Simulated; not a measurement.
## Stack of Hf2CCl2 MXene under honeycomb MgO, unshifted in a perpendicular field

Wanted: the out-of-plane response of the stack of Hf2CCl2 MXene under honeycomb MgO, unshifted. A positive field points along +c.

Method: plane-wave DFT, PBE-D3(BJ), built-in PAW.

This is a report of a sequence of runs, with most program output left out.

### 1. The structure

The cell holds 7 atoms: 2 Cl, 2 Hf, 1 C, 1 O and 1 Mg. Its edges and angles: a = 3.294 Å, b = 3.294 Å, c = 49.233 Å, α = 90.0°, β = 90.0°, γ = 120.0°. Regions: layer 1: Hf2CCl2 MXene, 5 atoms (2 Cl, 2 Hf and 1 C); layer 2: honeycomb MgO, 2 atoms (1 O and 1 Mg). Vacuum lies along c.

Coordinates:

```cif
data_structure
_symmetry_space_group_name_H-M 'P 1'
_symmetry_Int_Tables_number 1
_cell_length_a 3.2945
_cell_length_b 3.2945
_cell_length_c 49.2328
_cell_angle_alpha 90.000
_cell_angle_beta 90.000
_cell_angle_gamma 120.000
_cell_volume 462.77
loop_
_atom_site_label
_atom_site_type_symbol
_atom_site_fract_x
_atom_site_fract_y
_atom_site_fract_z
_atom_site_occupancy
Cl1 Cl 0.33333 0.66667 0.40725 1
Hf2 Hf 0.66667 0.33333 0.44317 1
C3 C 0.00000 0.00000 0.46953 1
Hf4 Hf 0.33333 0.66667 0.49589 1
Cl5 Cl 0.66667 0.33333 0.53182 1
O6 O 0.66667 0.33333 0.59275 1
Mg7 Mg 0.33333 0.66667 0.59275 1
```

### 2. Relaxing the slab

The starting cell is a guess, so the in-plane lattice and the atoms are relaxed first, with the slab cut off from its images along the normal.

input.yaml

```yaml
crystal:
  lattice:
    - [3.2945, 0.0, 0.0]
    - [-1.64725, 2.8531206928, 0.0]
    - [0.0, 0.0, 49.2328385139]
  atoms:
    - { symbol: Cl, position: [0.3333333333, 0.6666666667, 0.4072485074] }
    - { symbol: Hf, position: [0.6666666667, 0.3333333333, 0.4431730556] }
    - { symbol: C, position: [0.0, 0.0, 0.4695325306] }
    - { symbol: Hf, position: [0.3333333333, 0.6666666667, 0.4958920056] }
    - { symbol: Cl, position: [0.6666666667, 0.3333333333, 0.5318165539] }
    - { symbol: O, position: [0.6666666667, 0.3333333333, 0.5927514926] }
    - { symbol: Mg, position: [0.3333333333, 0.6666666667, 0.5927514926] }
  periodic: [true, true, false]
kpoints:
  mp_grid: { grid: [12, 12, 1] }
hamiltonian:
  xc: pbe
  dispersion: d3bj
scf:
  occupations: { method: fermi_dirac, width: 0.05 }
  convergence: { dr2_threshold: 1.0e-09 }
relax:
  f_tol: 0.004
  max_steps: 90
  cell: {}
output:
  write_potential: true
  write_density: true
  volumetric_format: npy
```

Launch:

```
$ dft run input.yaml --threads 2 --pin off --max-ram 3072MiB --backend cpu --events-out ev --progress --plain --runs-dir out
```

Elapsed: 3.5 min, on 2 threads of Intel Xeon Platinum 8375C at 2.90GHz (Ice Lake), shared host; peak memory 0.99 GiB.

Relaxation path:

```csv
step,energy less that of the first step (eV),largest force component (eV/Å),volume (Å³)
1,0.0000,2.1371,462.77
2,-0.1330,2.2812,468.62
3,-0.2803,0.5514,470.63
4,-0.2984,0.0787,474.80
5,-0.3001,0.0330,477.33
6,-0.3003,0.0245,477.75
7,-0.3003,0.0049,477.72
8,-0.3003,0.0036,477.74
9*,-0.3051,0.0036,477.74
10,-0.3050,0.0001,477.97
11*,-0.3051,0.0001,477.97
```

Relaxation steps marked * repeat the geometry before them on a plane-wave basis chosen anew for their cell, so energy and pressure can jump there.

Forces are held to the 6 operations that the run works with; a distortion that breaks them can't arise in this run.

```csv
cell as run,before,after,change
a (Å),3.294,3.348,+1.6 %
b (Å),3.294,3.348,+1.6 %
```

The atoms that moved most (Å, along periodic axes as changes of fractional coordinates times the final cell, across vacuum about the mean position):

```csv
atom,dx,dy,dz,length
O6,0.000,0.000,0.219,0.219
Mg7,0.000,0.000,0.211,0.211
Hf4,0.000,0.000,-0.205,0.205
Cl5,0.000,0.000,-0.176,0.176
C3,0.000,0.000,-0.086,0.086
Hf2,0.000,0.000,0.034,0.034
```

Final coordinates:

```cif
data_structure
_symmetry_space_group_name_H-M 'P 1'
_symmetry_Int_Tables_number 1
_cell_length_a 3.3482
_cell_length_b 3.3482
_cell_length_c 49.2328
_cell_angle_alpha 90.000
_cell_angle_beta 90.000
_cell_angle_gamma 120.000
_cell_volume 477.97
loop_
_atom_site_label
_atom_site_type_symbol
_atom_site_fract_x
_atom_site_fract_y
_atom_site_fract_z
_atom_site_occupancy
Cl1 Cl 0.33333 0.66667 0.40732 1
Hf2 Hf 0.66667 0.33333 0.44386 1
C3 C 0.00000 0.00000 0.46779 1
Hf4 Hf 0.33333 0.66667 0.49172 1
Cl5 Cl 0.66667 0.33333 0.52824 1
O6 O 0.66667 0.33333 0.59719 1
Mg7 Mg 0.33333 0.66667 0.59704 1
```

Numbers from this step:

| Property | Result |
| --- | --- |
| energy at zero smearing | -36354.6806 eV |

The lattice constant a goes from 3.294 to 3.348 Å.

### 3. Single point, field 0

A sawtooth potential applies the field, turning back in the middle of the vacuum. With the dipole correction the typed value is the field outside the slab. The induced dipole is small, so the SCF threshold is tight.

The cell differs from the one that the last finished run ended in (c 49.233 → 27.348 Å).

input.yaml

```yaml
crystal:
  lattice:
    - [3.348179644, 0.0, 0.0]
    - [-1.674089822, 2.8996086282, 0.0]
    - [0.0, 0.0, 27.3479994264]
  atoms:
    - { symbol: Cl, position: [0.3333333333, 0.6666666667, 0.3290917138] }
    - { symbol: Hf, position: [0.6666666667, 0.3333333333, 0.3948750796] }
    - { symbol: C, position: [0.0, 0.0, 0.4379469955] }
    - { symbol: Hf, position: [0.3333333333, 0.6666666667, 0.481027925] }
    - { symbol: Cl, position: [0.6666666667, 0.3333333333, 0.546779233] }
    - { symbol: O, position: [0.6666666667, 0.3333333333, 0.6709082862] }
    - { symbol: Mg, position: [0.3333333333, 0.6666666667, 0.670627379] }
kpoints:
  mp_grid: { grid: [18, 18, 1] }
  band_path:
    path: [[0, 0, 0], [0.5, 0, 0], [0.33333333, 0.33333333, 0], [0, 0, 0]]
    npoints: 16
hamiltonian:
  xc: pbe
  dispersion: d3bj
scf:
  occupations: { method: fermi_dirac, width: 0.02585 }
  convergence: { dr2_threshold: 1.0e-10 }
efield:
  axis: 3
  dipole_correction: true
  ramp_position: 0.97
  ramp_width: 0.06
  amplitude: 0
output:
  dos: { projected: true, e_range: [-6, 5] }
  bader: true
  write_potential: true
  write_density: true
  volumetric_format: npy
  elf: true
```

Wall time 58 s (2 threads); peak memory 0.92 GiB; 1.9 min of CPU time.

This step gave:

```yaml
energy_at_zero_smearing: -36354.6759 eV
work_function_upper_face: 3.776 eV
dipole_along_the_normal: 3.54e-4 e·Å
```

Running mean over a fixed 2.7 Å (it still follows the layers) of the planar mean; the ramp of the sawtooth is left out. Table of electron's electrostatic potential energy less the Fermi level by z:

```csv
z (Å),electron's electrostatic potential energy less the Fermi level (eV)
3.5,3.78
4.0,3.78
4.5,3.78
5.0,3.78
5.5,3.78
6.0,3.76
6.5,3.68
7.0,3.22
7.5,1.50
8.0,-0.835
8.5,-2.61
9.0,-4.70
9.5,-7.49
10.0,-9.24
10.5,-9.43
11.0,-9.84
11.5,-10.7
12.0,-11.0
12.5,-10.6
13.0,-9.77
13.5,-9.43
14.0,-9.18
14.5,-7.28
15.0,-4.53
15.5,-2.61
16.0,-0.977
16.5,0.571
17.0,-0.566
17.5,-2.80
18.0,-3.42
18.5,-3.46
19.0,-3.06
19.5,-1.20
20.0,1.94
20.5,3.37
21.0,3.67
21.5,3.75
22.0,3.77
22.5,3.77
23.0,3.78
23.5,3.78
24.0,3.78
```

The density of states has structure finer than the step of the table below, so its rows give means over 0.25 eV, whole bins alone (the curve runs from -6 to 1.99 eV). Peaks (eV: height): -5.940: 12.3, -5.890: 9.79, -4.900: 10.9, -4.130: 12.0, -4.040: 12.1, -3.770: 12.2, -3.570: 9.09.

Density of states against energy, zero at the Fermi level; means over each step:

```csv
energy (eV),density of states (states/eV a cell)
-5.75,2.43
-5.50,2.49
-5.25,3.99
-5.00,5.22
-4.75,5.07
-4.50,3.61
-4.25,3.84
-4.00,6.73
-3.75,6.71
-3.50,5.95
-3.25,3.07
-3.00,1.38
-2.75,1.61
-2.50,4.36
-2.25,5.76
-2.00,3.43
-1.75,3.11
-1.50,0.908
-1.25,1.02
-1.00,1.40
-0.75,0.919
-0.50,0.679
-0.25,0.465
0.00,1.11
0.25,1.75
0.50,1.41
0.75,1.50
1.00,1.17
1.25,1.04
1.50,1.00
1.75,1.43
```

Projected DOS per atom over height of the atomic layer and energy from the Fermi level. Layers: Cl Hf C Hf Cl MgO from below.

Values in states/eV, 22 rows by 6 columns, each cell a mean:
```
0.10 0.71 0.08 0.71 0.10 0.13
0.05 0.40 0.04 0.40 0.05 0.00
0.06 0.45 0.04 0.45 0.05 0.00
0.07 0.60 0.06 0.60 0.07 0.01
0.06 0.65 0.04 0.66 0.06 0.00
0.05 0.52 0.04 0.52 0.05 0.00
0.02 0.22 0.03 0.22 0.02 0.00
0.05 0.39 0.07 0.39 0.05 0.00
0.07 0.48 0.09 0.48 0.07 0.01
0.04 0.36 0.06 0.36 0.05 0.03
0.04 0.30 0.05 0.32 0.05 1.28
0.03 0.28 0.04 0.29 0.03 2.03
0.01 0.08 0.01 0.08 0.01 1.68
0.02 0.01 0.03 0.01 0.02 0.64
0.26 0.35 1.03 0.35 0.24 0.47
0.17 0.86 2.54 0.87 0.16 1.15
0.50 0.82 1.95 0.85 0.44 0.70
0.66 0.43 1.04 0.41 0.63 0.01
1.57 0.53 0.99 0.51 1.41 0.00
1.84 0.33 0.18 0.33 1.86 0.00
1.11 0.17 0.08 0.18 1.18 0.00
1.75 0.29 0.09 0.25 1.54 0.00
```
Columns: height of the atomic layer (Å) from 9 to 18.3 (not evenly spaced); rows upwards: energy from the Fermi level (eV) from -5.96 to 1.96.

The electronic bands at the labelled points (eV, zero at the Fermi level):

```csv
point,band 40,band 41,band 42,band 43,band 44,band 45,band 46,band 47
Γ,-2.57,-2.14,-2.14,0.04,0.04,0.45,1.70,2.08
halfway,-3.26,-2.26,-2.25,-1.50,0.98,1.33,1.98,2.54
M,-3.21,-2.52,-2.37,-1.85,2.21,2.90,3.40,3.51
halfway,-3.52,-2.75,-1.83,-1.28,1.73,2.35,2.71,3.40
K,-3.43,-3.39,-1.77,0.44,0.95,0.96,2.63,3.50
halfway,-3.38,-2.41,-2.17,-0.90,-0.05,1.92,2.65,2.67
Γ,-2.57,-2.14,-2.14,0.04,0.04,0.45,1.70,2.08
```

Electrostatic potential energy in the ca plane at fractional y = 0.333, with atoms of Hf and Cl and O within 0.2 Å of it. With pseudopotentials it is smooth inside the atoms' cores, unlike the true potential.

Ten even steps from '0' (-39 eV) to '9' (8 eV), each cell a mean:
```
53357888888865689999998899999999999999999999
10015888888510169999962389999999999999999999
01104899988200048999920059999999999999999999
00005899888300058999940169999999999999999999
31136888888732479999985699999999999999999999
65678887778887899999998999999999999999999999
88888876567899999999988889999999999999999999
88888876567899999999888889999999999999999999
77788887677888999999988899999999999999999999
```
Columns run along c (16.0 Å, from fractional 0.38 to 0.96 of the cell; values clipped at the 3rd and 97th percentile), rows up along a (3.3 Å). Atoms in or near the plane, at fractional coordinates: Hf at (0.39, 0.67), Cl at (0.55, 0.67), O at (0.67, 0.67).

Valence density in the ca plane at fractional y = 0.333, with atoms of Hf and Cl and O within 0.2 Å of it. It is the smooth field of the valence electrons, not physical close to the nuclei.

Ten steps, logarithmic in the rise over the least value, from '0' (0 e/Å³) to '9' (26 e/Å³), each cell a mean:
```
34431111111233210000122210000000000000000000
68862111011344431000245531000000000000000000
79973110012332431001257641000000000000000000
79973111012343431000246631000000000000000000
46642111111234321000134321000000000000000000
12221111111122110000011110000000000000000000
11112222221110000000000000000000000000000000
11112222321000000000000000000000000000000000
11112222211111100000001100000000000000000000
```
Columns run along c (16.0 Å, from fractional 0.38 to 0.96 of the cell), rows up along a (3.3 Å). Atoms in or near the plane, at fractional coordinates: Hf at (0.39, 0.67), Cl at (0.55, 0.67), O at (0.67, 0.67).

ELF in the ca plane at fractional y = 0.333, with atoms of Hf and Cl and O within 0.2 Å of it. It is the smooth field of the valence electrons, not physical close to the nuclei.

Ten even steps from '0' (0.00) to '9' (0.88), each cell a mean:
```
55412553234211269999720157888642100000000000
11116998423321489899940268889853100000000000
00027999613422588469950279658863210000000000
01027999513322588689940279879863200000000000
33213776223311379999830268998753100000000000
67631222354211137887510135555431000000000000
88852124674222112332100011111100000000000000
99862135774223101110000000000000000000000000
88741112564221125665200022222211000000000000
```
Columns run along c (16.0 Å, from fractional 0.32 to 0.90 of the cell), rows up along a (3.3 Å). Atoms in or near the plane, at fractional coordinates: Hf at (0.39, 0.67), Cl at (0.55, 0.67), O at (0.67, 0.67).

The work function of the upper face is 3.78 eV.

### 4. Atoms held, field 0.1 V/Å

input.yaml: that of step 3 with these lines changed.

```diff
@@ -29,6 +29,4 @@
   ramp_width: 0.06
-  amplitude: 0
+  amplitude: 0.1
 output:
-  dos: { projected: true, e_range: [-6, 5] }
-  bader: true
   write_potential: true
@@ -36,2 +34 @@
   volumetric_format: npy
-  elf: true
```

The job ended after 45 s (2 threads; peak memory 0.86 GiB; 88 s of CPU time).

The dipole is 0.0520 e·Å.

### 5. Single point, field -0.1 V/Å

input.yaml: that of step 4 with these lines changed.

```diff
@@ -29,3 +29,3 @@
   ramp_width: 0.06
-  amplitude: 0.1
+  amplitude: -0.1
 output:
```

Wall time 44 s (2 threads); peak memory 0.89 GiB.

The dipole is -0.0513 e·Å.

### 6. Atoms held, field 0.2 V/Å

input.yaml: that of step 5 with these lines changed.

```diff
@@ -29,3 +29,3 @@
   ramp_width: 0.06
-  amplitude: -0.1
+  amplitude: 0.2
 output:
```

Wall time 47 s (2 threads); peak memory 0.88 GiB.

The dipole is 0.104 e·Å.

### 7. Single point, field -0.2 V/Å

input.yaml: that of step 6 with these lines changed.

```diff
@@ -29,3 +29,3 @@
   ramp_width: 0.06
-  amplitude: 0.2
+  amplitude: -0.2
 output:
```

Run time: 46 s. Hardware: 2 threads; peak memory 0.9 GiB.

The dipole is -0.103 e·Å.

### 8. Single point, field 0.35 V/Å

input.yaml: that of step 7 with these lines changed.

```diff
@@ -29,4 +29,6 @@
   ramp_width: 0.06
-  amplitude: -0.2
+  amplitude: 0.35
 output:
+  dos: { projected: true, e_range: [-6, 5] }
+  bader: true
   write_potential: true
@@ -34 +36,2 @@
   volumetric_format: npy
+  elf: true
```

The job ended after 82 s (2 threads; peak memory 0.89 GiB; 2.7 min of CPU time).

The dipole is 0.182 e·Å.

### 9. Response, atoms held

This step: plane-wave DFT, PBE-D3(BJ), built-in PAW; response to a field along the normal, atoms held.

The dipoles give the slope, and the difference of two potentials shows where the field is screened.

This step gave:

```yaml
equivalent_conductor_thickness_p_eps_0ae: 9.629 Å
distance_between_the_outer_atoms: 9.348 Å
```

The dipole of the cell by applied field:

```csv
applied field (V/Å),dipole of the cell (e·Å)
-0.200,-0.103
-0.100,-0.0513
0.000,3.5e-4
0.100,0.0520
0.200,0.104
0.350,0.182
```

Local field over the applied field, running mean. From the potentials at -0.1 and 0.1 V/Å; running mean over 2.5 Å. Table of local field over applied field by z:

```csv
z (Å),local field over applied field
4.5,1.000
5.0,0.998
5.5,0.995
6.0,0.983
6.5,0.949
7.0,0.867
7.5,0.726
8.0,0.555
8.5,0.387
9.0,0.257
9.5,0.172
10.0,0.123
10.5,0.0994
11.0,0.0787
11.5,0.0443
12.0,0.0234
12.5,0.0451
13.0,0.0746
13.5,0.0929
14.0,0.115
14.5,0.160
15.0,0.238
15.5,0.339
16.0,0.433
16.5,0.471
17.0,0.439
17.5,0.355
18.0,0.265
18.5,0.254
19.0,0.345
19.5,0.500
20.0,0.668
20.5,0.822
21.0,0.919
21.5,0.967
22.0,0.988
22.5,0.996
23.0,0.998
```

The induced electron density oscillates, so the rows of the table below give means over windows of 1 Å about each position, cut where the curve ends. Its maxima inside the range that stand out by 2 % of the span (Å: e/Å³ per V/Å): 8.1: 0.00378, 10.7: 0.00161, 14.1: 0.00105, 17.4: 0.00330, 18.5: 7.8e-4. Its minima: 9.8: -0.00123, 13.2: -0.00145, 15.7: -0.00333, 18.2: -7.4e-4, 19.4: -0.00364.

Electrons, planar mean, per unit field. Table of induced electron density by z; means over each step:

z (Å), induced electron density (e/Å³ per V/Å) and a bar from the least value:
```
        5    0.00001 #############
        6    0.00009 #############
        7    0.00080 #################
        8    0.00309 ##############################
        9    0.00100 ##################
       10   -0.00037 ##########
       11    0.00089 ##################
       12   -0.00001 ############
       13   -0.00086 ########
       14    0.00041 ###############
       15   -0.00102 #######
       16   -0.00222 
       17    0.00205 ########################
       18    0.00101 ##################
       19   -0.00216 
       20   -0.00216 
       21   -0.00047 ##########
       22   -0.00007 ############
       23   -0.00001 ############
```

By hand: between -0.1 and 0.1 V/Å the dipole changes by 0.1033 e·Å, a slope of 0.5166 e·Å²/V. A perfect conductor of thickness t has p = ε₀AEt, so t = 180.95 × 0.5166 / 9.708 = 9.63 Å (e/ε₀ = 180.95 V·Å, A in Å²).

The induced dipole is that of a conductor 9.63 Å thick.

### 10. A changed input

This step: plane-wave DFT, PBE-D3(BJ), built-in PAW.

An input spoilt on purpose, to show how the run answers: it repeats the earlier run at 0.1 V/Å with kpoints.mp_grid.grid from [18, 18, 1] to [1, 1, 1], and scf.max_iter set to 60.

input.yaml: that of step 8 with these lines changed.

```diff
@@ -14,3 +14,3 @@
 kpoints:
-  mp_grid: { grid: [18, 18, 1] }
+  mp_grid: { grid: [1, 1, 1] }
   band_path:
@@ -24,2 +24,3 @@
   convergence: { dr2_threshold: 1.0e-10 }
+  max_iter: 60
 efield:
@@ -29,6 +30,4 @@
   ramp_width: 0.06
-  amplitude: 0.35
+  amplitude: 0.1
 output:
-  dos: { projected: true, e_range: [-6, 5] }
-  bader: true
   write_potential: true
@@ -36,2 +35 @@
   volumetric_format: npy
-  elf: true
```

Wall time 12 s (2 threads); peak memory 0.73 GiB; 23 s of CPU time.

```csv
quantity,this run,earlier run,difference
dipole along the normal (e·Å),0.03812,0.05204,-0.014
```

It moves by -0.0139 e·Å.

The fault (one k-point for a small cell) shows in the results, which are not taken further.

### 11. The same run with other settings

An input spoilt on purpose, to show how the run answers: it repeats the earlier run at 0.1 V/Å with scf.mixing to algorithm: broyden, beta: 1.5, ndim: 1, preconditioner: none, and scf.max_iter set to 50.

input.yaml: that of step 10 with these lines changed.

```diff
@@ -14,3 +14,3 @@
 kpoints:
-  mp_grid: { grid: [1, 1, 1] }
+  mp_grid: { grid: [18, 18, 1] }
   band_path:
@@ -24,3 +24,4 @@
   convergence: { dr2_threshold: 1.0e-10 }
-  max_iter: 60
+  mixing: { algorithm: broyden, beta: 1.5, ndim: 1, preconditioner: none }
+  max_iter: 50
 efield:
```

Elapsed: 0.03 s, on 2 threads; peak memory 0.043 GiB.

The input was rejected at the start.

The program's message: “Error: invalid value for `scf.mixing.beta`: must be finite and in (0, 1]; got 1.5”

The fault put into the input: mixing far too strong.

### 12. Outcome

```
gap without field                          : none
work function, upper face                  : 3.78 eV
equivalent conductor thickness, atoms held : 9.63 Å
```

In words: The induced dipole equals that of a perfect conductor 9.63 Å thick, while the outer atoms lie 9.35 Å apart. There is no gap over 0.03 eV, with or without the field. The main runs have no spin polarisation; a magnetic state could lie lower and would change these results. Spin-orbit coupling is left out, which matters for the bands of elements this heavy. The MXene's terminations sit over the metal atoms of its far layer; the site over carbon or nitrogen, which some compounds prefer, was not run.

[Logs are printed without paths, hosts, clocks, repeated set-up lines and the standing remarks that a program may print on its own settings, such as how far it seeks lower states.]

[Hosts, paths, dates, database ids (printed as entryN), source tags and the programs' standing remarks are cut or masked in the printed files.]

[Maps of the electrostatic potential energy from the program leave out the sawtooth potential of an applied field or a dipole correction, so their vacuum need not be flat; planar profiles and work functions include it.]
